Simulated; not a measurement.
# Meshes and cutoff for the phonons of BaMg2AsP (built on the sites of a database entry of BaMg2P2)

How do the frequencies of BaMg2AsP (built on the sites of a database entry of BaMg2P2) move with q mesh, k mesh and cutoff?

Method: DFT LDA, scalar-relativistic, plane waves, PAW.

Most raw output is cut from this account.

The structure was built from a prototype and need not be the compound's stable phase.

### 1. The starting structure

It takes space group P3m1 (No. 156, trigonal). The conventional cell has a = 4.358 Å, b = 4.358 Å, c = 7.501 Å, α = 90.00°, β = 90.00°, γ = 120.00°. Nearest to Ba lie 3 P at 3.23 Å and 3 As at 3.25 Å. Nearest to Mg lie 3 P at 2.62 Å and 1 As at 2.68 Å. Nearest to Mg lie 1 P at 2.60 Å and 3 As at 2.65 Å. Nearest to As lie 4 Mg at 2.65 to 2.68 Å and 3 Ba at 3.25 Å. Nearest to P lie 4 Mg at 2.60 to 2.62 Å and 3 Ba at 3.23 Å. Farther neighbours are not listed.

### 2. Tight relaxation

Phonons need a cell at rest on their own settings, so the relaxation is repeated with tight tolerances on forces and stress on the k mesh and occupations of the first response run.

File input.yaml:

```yaml
crystal:
  lattice:
    - [4.3584411462, -2.857e-06, 0.0]
    - [-2.1792180989, 3.774522182, 0.0]
    - [0.0, 0.0, 7.5005619047]
  atoms:
    - { symbol: Ba, position: [0.0, 0.0, 0.0043372039] }
    - { symbol: Mg, position: [0.6666666667, 0.3333333333, 0.3723536137] }
    - { symbol: Mg, position: [0.3333333333, 0.6666666667, 0.6203148749] }
    - { symbol: As, position: [0.6666666667, 0.3333333333, 0.7296768787] }
    - { symbol: P, position: [0.3333333333, 0.6666666667, 0.2733174288] }
kpoints:
  mp_grid: { grid: [6, 6, 4] }
hamiltonian:
  xc: lda
scf:
  occupations: { method: fixed }
output:
  forces: true
  stress: true
  eigenvalues: true
  write_density: true
  write_potential: true
  elf: true
  volumetric_format: npy
relax:
  adjacent_minimum: "off"
  f_tol: 0.001
  max_steps: 60
  cell: { stress_tol: 0.01 }
```

On the command line:

```console
dft run input.yaml --threads 8 --pin off --max-ram 14336MiB --backend cpu --events-out ev --progress --plain --runs-dir out
```

It took 1.7 s on 8 threads of Intel Xeon 6975P-C (Granite Rapids), shared host; peak memory 0.61 GiB.

Little changed from the start: no atom moved by 0.005 Å and no cell edge by 0.1 %.

This step gave:

```yaml
pressure: -0.003698 GPa
gap_on_the_k_mesh: 0.9967 eV
volume_per_atom: 24.68 Å³
direct_gap_on_mesh: 1.629 eV
```

ELF in the ac plane at fractional y = 0.333, with atoms of Mg and As within 0.2 Å of it. It is the smooth field of the valence electrons, not physical close to the nuclei.

Ten even steps from '_' (0.04) to '@' (0.75), each cell a mean:
```
::++**++--..__::==**++--..__
..::----....::++%%@@%%**--..
..__..____::++@@@@@@@@@@**--
::______..++%%@@@@@@@@@@@@**
++::__..==%%@@%%##++**%%@@@@
##==..--**@@@@##--::::**@@@@
%%==::--##@@@@##--::::**%%@@
##--..::**@@@@%%++--==##@@@@
**::__..++%%@@%%%%####%%@@@@
==..__..--##%%@@@@@@@@@@@@##
::..__..::==**%%%%%%%%%%##++
::......::--==----::::--==--
::--------::..__..::..____::
==++++++==--__..======::__::
**########==__--==::====__::
%%%%%%%%%%**..::==--==--__==
@@@@@@@@@@##--__--==--....**
@@@@@@@@@@%%++..________==##
############++::..____::==**
--========----::......::----
................________....
..::::::..__________________
::==++==::__________________
--++##**==..____......______
```
Columns run along a (4.4 Å), rows up along c (7.5 Å). Atoms in or near the plane, at fractional coordinates: Mg at (0.67, 0.37), As at (0.67, 0.73).

Electrostatic potential energy in the ac plane at fractional y = 0.333, with atoms of Mg and As within 0.2 Å of it. With pseudopotentials it is smooth inside the atoms' cores, unlike the true potential.

Ten even steps from '0' (-30 eV) to '9' (10 eV), each cell a mean:
```
88778999999999
88888999999999
99999999988999
99999997656799
99999985676579
99999975999668
99999975999768
99999975788579
99999996555689
99999998877899
99999999988999
99999998888899
99999987534689
99999985100379
99999973000168
99999983000278
99999986212589
99999998767899
99999999888999
99999999999999
99999999999999
98889999999999
88788999999999
87778899999999
```
Columns run along a (4.4 Å; values clipped at the 3rd and 97th percentile), rows up along c (7.5 Å). Atoms in or near the plane, at fractional coordinates: Mg at (0.67, 0.37), As at (0.67, 0.73).

Valence density in the ac plane at fractional y = 0.333, with atoms of Mg and As within 0.2 Å of it. It is the smooth field of the valence electrons, not physical close to the nuclei.

Ten steps, logarithmic in the rise over the least value, from '0' (0 e/Å³) to '9' (26 e/Å³), each cell a mean:
```
01110000000000
00000000000000
00000001111100
00000012233210
00000113565321
00000124798521
00000125899621
00000123676421
00000112343211
00000011122110
00000001111100
00000000010000
00000000232100
00000002576300
00000004898510
00000003798410
01111001454200
01111000010000
01110000000000
00000000000000
00000000000000
00100000000000
01110000000000
01110000000000
```
Columns run along a (4.4 Å), rows up along c (7.5 Å). Atoms in or near the plane, at fractional coordinates: Mg at (0.67, 0.37), As at (0.67, 0.73).

The largest force component left is 0.35 meV/Å and the pressure is -0.004 GPa, within the tolerances set. The cell now holds 24.68 Å³/atom.

### 3. The dispersion

Stability and thermal properties need the whole zone. Linear response on a 3×3×2 q mesh gives force constants as far as a supercell of that size would, and the tensors from the zone-centre run are typed in so that the long-range dipole term is interpolated apart.

input.yaml, the sections that differ from step 2:

```yaml
output:
  eigenvalues: true
phonons:
  method: dfpt
  qmesh: [3, 3, 2]
  temperatures: { t_max: 1000, t_step: 50 }
  qpath:
    path:
      - [[0.0, 0.0, 0.0], [0.5, 0.0, 0.0], [0.33333333, 0.33333333, 0.0], [0.0, 0.0, 0.0], [0.0, 0.0, 0.5], [0.5, 0.0, 0.5], [0.33333333, 0.33333333, 0.5], [0.0, 0.0, 0.5]]
      - [[0.5, 0.0, 0.5], [0.5, 0.0, 0.0]]
      - [[0.33333333, 0.33333333, 0.5], [0.33333333, 0.33333333, 0.0]]
    npoints: 10
  non_analytic_term:
    high_frequency_dielectric_tensor: [[9.0881, 0.0, 0.0], [0.0, 9.0881, 0.0], [0.0, 0.0, 9.2932]]
    born_effective_charges:
      - { species: Ba, tensor: [[2.5125, 0.0, 0.0], [0.0, 2.5125, 0.0], [0.0, 0.0, 3.2097]] }
      - { species: Mg, tensor: [[1.7763, 0.0, 0.0], [0.0, 1.7763, 0.0], [0.0, 0.0, 1.7502]] }
      - { species: Mg, tensor: [[1.7427, 0.0, 0.0], [0.0, 1.7427, 0.0], [0.0, 0.0, 1.6284]] }
      - { species: As, tensor: [[-2.9661, 0.0, 0.0], [0.0, -2.9661, 0.0], [0.0, 0.0, -3.1876]] }
      - { species: P, tensor: [[-3.0655, 0.0, 0.0], [0.0, -3.0655, 0.0], [0.0, 0.0, -3.4007]] }
    source: "zone-centre run at this cell"
# crystal, kpoints, hamiltonian, scf: as in step 2
# relax: removed
```

Wall time 2.8 min (8 threads); peak memory 1.7 GiB.

This step gave:

```yaml
sum_rule_residual_before_enforcement: 3.04e-5 eV/Å²
lowest_frequency_on_the_path: 0 cm⁻¹
point_group: 3m
highest_frequency_on_the_path_or_at_a_solved_wavevector: 339.7 cm⁻¹
mean_frequency: 185.9 cm⁻¹
debye_temperature_second_moment: 377 K
logarithmic_mean_frequency: 165.3 cm⁻¹
highest_optical_mode_at_the_zone_centre_no_lo_to_term: 297.2 cm⁻¹
lowest_optical_zone_centre_mode: 96.51 cm⁻¹
lowest_mode_on_the_q_mesh_acoustic_modes_at_gamma_apart: 57.93 cm⁻¹
zero_point_energy_per_atom: 34.56 meV
heat_capacity_at_300_k: 23.11 J/(mol atoms K)
vibrational_entropy_at_300_k: 31.69 J/(mol atoms K)
```

Frequencies (cm⁻¹) solved at each irreducible wavevector; negative means imaginary. Frequencies by wavevector, by row:

```csv
q in reciprocal lattice units,star,mode 1,mode 2,mode 3,mode 4,mode 13,mode 14,mode 15
0 0 0,1,0,0,0,96.5,284.7,284.7,297.2
0 0 -0.5,1,57.9,57.9,79.5,79.5,283.7,283.7,339.7
0 0.3333 0,6,67.5,75.2,98.2,101.5,274.7,294.2,316.1
0 0.3333 -0.5,6,71,75.2,81,96.5,274.7,293.7,322
0.3333 0.3333 0,2,81.9,92,94.5,122.2,279.2,290.8,294.2
0.3333 0.3333 -0.5,2,81.2,90,94.8,127.6,277.5,294.7,298.1
```

Interpolated from a 3×3×2 q mesh, with the LO-TO term (at Γ the limit along the path; where Γ stands inside the path, tables give the limit on arrival). The phonon branches at the labelled points (cm⁻¹):

```csv
point,branch 1,branch 2,branch 3,branch 4,branch 12,branch 13,branch 14,branch 15
Γ,0,0,0,96,273,285,297,322
halfway,54,64,89,100,265,278,296,320
M,79,80,102,103,256,270,287,310
halfway,81,84,99,113,252,276,288,303
K,82,92,94,122,253,279,291,294
halfway,60,73,93,104,263,278,298,315
Γ,0,0,0,96,273,285,297,322
halfway,36,36,56,90,260,284,284,339
A,58,58,80,80,261,284,284,340
halfway,67,68,79,92,266,278,297,326
L,75,76,92,101,258,270,286,316
halfway,78,83,93,112,254,275,289,309
H,81,90,95,128,256,278,295,298
halfway,70,74,78,98,262,277,299,321
A,58,58,80,80,261,284,284,340
jump to L,75,76,92,101,258,270,286,316
halfway,77,78,97,102,257,270,286,313
M,79,80,102,103,256,270,287,310
jump to H,81,90,95,128,256,278,295,298
halfway,82,91,95,125,254,278,293,296
K,82,92,94,122,253,279,291,294
```

Symmetry leaves 6 wavevectors to solve. The lowest mode among them, the acoustic zeros apart, lies at q = (0, 0, -0.5) and is real, 57.9 cm⁻¹.

### 4. Another q mesh, q mesh 2×2×1

The q mesh is changed to 2×2×1, to see how far the force constants must reach.

input.yaml, as its differences from that of step 3:

```diff
@@ -21,3 +21,3 @@
   method: dfpt
-  qmesh: [3, 3, 2]
+  qmesh: [2, 2, 1]
   temperatures: { t_max: 1000, t_step: 50 }
```

Elapsed: 38 s, on 8 threads; peak memory 1.2 GiB.

This step gave:

| Quantity | Value |
| --- | --- |
| lowest mode on the q mesh (acoustic modes at Γ apart) | 78.39 cm⁻¹ |
| highest frequency at a solved wavevector (no LO-TO term at Γ) | 312.5 cm⁻¹ |

Frequencies (cm⁻¹) solved at each irreducible wavevector; negative means imaginary. Frequencies by wavevector, by row:

```csv
q in reciprocal lattice units,star,mode 1,mode 2,mode 3,mode 4,mode 13,mode 14,mode 15
0 0 0,1,0,0,0,96.5,284.7,284.7,297.2
0 -0.5 0,3,78.4,80.8,99.8,102.3,271.7,287.3,312.5
```

### 5. Another k mesh, k-mesh 2×2×2, q mesh 2×2×2

The k mesh is changed to 2×2×2 on a small fixed q mesh, to find the coarsest that serves.

input.yaml, the sections that differ from step 4:

```yaml
kpoints:
  mp_grid: { grid: [2, 2, 2] }
phonons:
  method: dfpt
  dielectric: true
  rigid_motions: translations
  qmesh: [2, 2, 2]
  temperatures: { t_max: 1000, t_step: 50 }
  qpath:
    path:
      - [[0.0, 0.0, 0.0], [0.5, 0.0, 0.0], [0.33333333, 0.33333333, 0.0], [0.0, 0.0, 0.0], [0.0, 0.0, 0.5], [0.5, 0.0, 0.5], [0.33333333, 0.33333333, 0.5], [0.0, 0.0, 0.5]]
      - [[0.5, 0.0, 0.5], [0.5, 0.0, 0.0]]
      - [[0.33333333, 0.33333333, 0.5], [0.33333333, 0.33333333, 0.0]]
    npoints: 10
# crystal, hamiltonian, scf, output: as in step 4
```

The job ended after 29 s (8 threads; peak memory 1.9 GiB).

The run finished; it serves as a test, and its numbers are not taken as the result.

### 6. Another k mesh, k-mesh 4×4×2, q mesh 2×2×2

The k mesh is changed to 4×4×2 on a small fixed q mesh, to find the coarsest that serves.

input.yaml, as its differences from that of step 5:

```diff
@@ -12,3 +12,3 @@
 kpoints:
-  mp_grid: { grid: [2, 2, 2] }
+  mp_grid: { grid: [4, 4, 2] }
 hamiltonian:
```

It took 49 s on 8 threads; peak memory 1.8 GiB.

The run finished; it serves as a test, and its numbers are not taken as the result.

### 7. Another k mesh, k-mesh 4×4×4, q mesh 2×2×2

The k mesh is changed to 4×4×4 on a small fixed q mesh, to find the coarsest that serves.

input.yaml, as its differences from that of step 6:

```diff
@@ -12,3 +12,3 @@
 kpoints:
-  mp_grid: { grid: [4, 4, 2] }
+  mp_grid: { grid: [4, 4, 4] }
 hamiltonian:
```

Run time: 60 s. Hardware: 8 threads; peak memory 1.8 GiB.

A gap read on the k-mesh alone can miss the band edges.

Frequencies (cm⁻¹) solved at each irreducible wavevector; negative means imaginary. Frequencies by wavevector, by row:

```csv
q in reciprocal lattice units,star,mode 1,mode 2,mode 3,mode 4,mode 13,mode 14,mode 15
0 0 0,1,0,0,0,94.6,284.5,284.5,296.4
0 0 -0.5,1,57.6,57.6,79.2,79.2,283.3,283.3,339.2
0 -0.5 0,3,77.8,79.6,99.1,101.7,270.2,286.6,312.4
0 -0.5 -0.5,3,73,75.8,89.6,97.7,271.3,289.4,314.8
```

The highest optical mode at the zone centre (no LO-TO term) is 296.4 cm⁻¹, -0.9 cm⁻¹ against the base run.

The log warns of the k mesh: “the force constants stand on the 4×4×4 k-mesh, whose period is 8.82 times the interband length at k = (0.0000, 0.0000, 0.0000), direct gap 1.746 eV, under 14: take them and everything formed from them as unconverged”.

### 8. Another k mesh, q mesh 2×2×2

The k mesh is changed to 6×6×4 on a small fixed q mesh, to find the coarsest that serves.

input.yaml, as its differences from that of step 7:

```diff
@@ -12,3 +12,3 @@
 kpoints:
-  mp_grid: { grid: [4, 4, 4] }
+  mp_grid: { grid: [6, 6, 4] }
 hamiltonian:
```

Run time: 97 s. Hardware: 8 threads; peak memory 1.9 GiB.

The highest optical mode at the zone centre (no LO-TO term) is 297.2 cm⁻¹, +0.0 cm⁻¹ against the base run.

The log warns of the k mesh: “the force constants stand on the 6×6×4 k-mesh, whose period is 9.76 times the interband length at k = (0.0000, 0.0000, 0.0000), direct gap 1.755 eV, under 14: take them and everything formed from them as unconverged”.

### 9. Another cutoff, cutoff 170 eV, q mesh 2×2×2

The cutoff is set to 170 eV on a small fixed q mesh.

input.yaml, as its differences from that of step 8:

```diff
@@ -21,4 +21,2 @@
   method: dfpt
-  dielectric: true
-  rigid_motions: translations
   qmesh: [2, 2, 2]
@@ -31 +29,3 @@
     npoints: 10
+basis:
+  ecutwfc: 170
```

It took 74 s on 8 threads; peak memory 2.9 GiB.

The run finished; it serves as a test, and its numbers are not taken as the result.

### 10. Another cutoff, cutoff 230 eV, q mesh 2×2×2

The cutoff is set to 230 eV on a small fixed q mesh.

input.yaml, as its differences from that of step 9:

```diff
@@ -30,2 +30,2 @@
 basis:
-  ecutwfc: 170
+  ecutwfc: 230
```

Elapsed: 55 s, on 8 threads; peak memory 1.8 GiB; 6.5 min of CPU time.

The run finished; it serves as a test, and its numbers are not taken as the result.

### 11. Another cutoff, cutoff 290 eV, q mesh 2×2×2

The cutoff is set to 290 eV on a small fixed q mesh.

input.yaml, as its differences from that of step 10:

```diff
@@ -30,2 +30,2 @@
 basis:
-  ecutwfc: 230
+  ecutwfc: 290
```

It took 68 s on 8 threads; peak memory 1.8 GiB.

The run finished; it serves as a test, and its numbers are not taken as the result.

### 12. Another cutoff, cutoff 360 eV, q mesh 2×2×2

The cutoff is set to 360 eV on a small fixed q mesh.

input.yaml, as its differences from that of step 11:

```diff
@@ -30,2 +30,2 @@
 basis:
-  ecutwfc: 290
+  ecutwfc: 360
```

The job ended after 78 s (8 threads; peak memory 1.8 GiB; 9.4 min of CPU time).

Frequencies (cm⁻¹) solved at each irreducible wavevector; negative means imaginary. Frequencies by wavevector, by row:

```csv
q in reciprocal lattice units,star,mode 1,mode 2,mode 3,mode 4,mode 13,mode 14,mode 15
0 0 0,1,0,0,0,96.5,284.6,284.6,297.2
0 0 -0.5,1,57.9,57.9,79.5,79.5,283.6,283.6,339.7
0 -0.5 0,3,78.4,80.7,99.8,102.3,271.6,287.2,312.4
0 -0.5 -0.5,3,73.5,76.8,90.9,99.6,272.4,289.7,315.4
```

The highest optical mode at the zone centre (no LO-TO term) is 297.2 cm⁻¹, -0.1 cm⁻¹ against the base run.

### 13. Another cutoff, cutoff 550 eV, q mesh 2×2×2

The cutoff is set to 550 eV on a small fixed q mesh.

input.yaml, as its differences from that of step 12:

```diff
@@ -30,2 +30,2 @@
 basis:
-  ecutwfc: 360
+  ecutwfc: 550
```

It took 2.3 min on 8 threads; peak memory 2.1 GiB; 17 min of CPU time.

The highest optical mode at the zone centre (no LO-TO term) is 297.3 cm⁻¹, +0.0 cm⁻¹ against the base run.

### 14. What came out

```json
{
  "highest optical mode at the zone centre (no LO-TO term), k-mesh 2×2×2": "280 cm⁻¹",
  "highest optical mode at the zone centre (no LO-TO term), k-mesh 4×4×2": "296 cm⁻¹",
  "highest optical mode at the zone centre (no LO-TO term), k-mesh 4×4×4": "296 cm⁻¹",
  "highest optical mode at the zone centre (no LO-TO term), k-mesh 6×6×4": "297 cm⁻¹",
  "highest optical mode at the zone centre (no LO-TO term), cutoff 170 eV": "294 cm⁻¹",
  "highest optical mode at the zone centre (no LO-TO term), cutoff 230 eV": "297 cm⁻¹",
  "highest optical mode at the zone centre (no LO-TO term), cutoff 290 eV": "298 cm⁻¹",
  "highest optical mode at the zone centre (no LO-TO term), cutoff 360 eV": "297 cm⁻¹",
  "highest optical mode at the zone centre (no LO-TO term), cutoff 550 eV": "297 cm⁻¹"
}
```

In words: Over the whole k mesh series, coarse runs included, the lowest mode on the q mesh (acoustic modes at Γ apart) runs from 44.8 to 57.9 cm⁻¹; from 4×4×2 on all solved modes stay within 2.7 cm⁻¹ of the finest run (6×6×4), against a tolerance of 3.4. Over the whole cutoff series, coarse runs included, the lowest mode on the q mesh (acoustic modes at Γ apart) runs from 57.9 to 65.0 cm⁻¹; from 290 eV on all solved modes stay within 0.6 cm⁻¹ of the finest run (550 eV), against a tolerance of 3.4. All runs share the cell relaxed at the base settings, which is not exactly at rest under another k mesh or cutoff. The program warns that the interpolation holds no quadrupole term, so branches close to Γ can be off in this crystal. Spin-orbit coupling is left out, which can matter for the heavy elements here. The starting cell was built on a prototype and not taken from a measurement, so the phase need not exist. These are harmonic frequencies at zero temperature: anharmonic shifts, linewidths and thermal expansion are left out.

[Logs are printed without paths, hosts, clocks, repeated set-up lines and the standing remarks that a program may print on its own settings, such as how far it seeks lower states.]

[Hosts, paths, dates, database ids (printed as entryN), source tags and the programs' standing remarks are cut or masked in the printed files.]
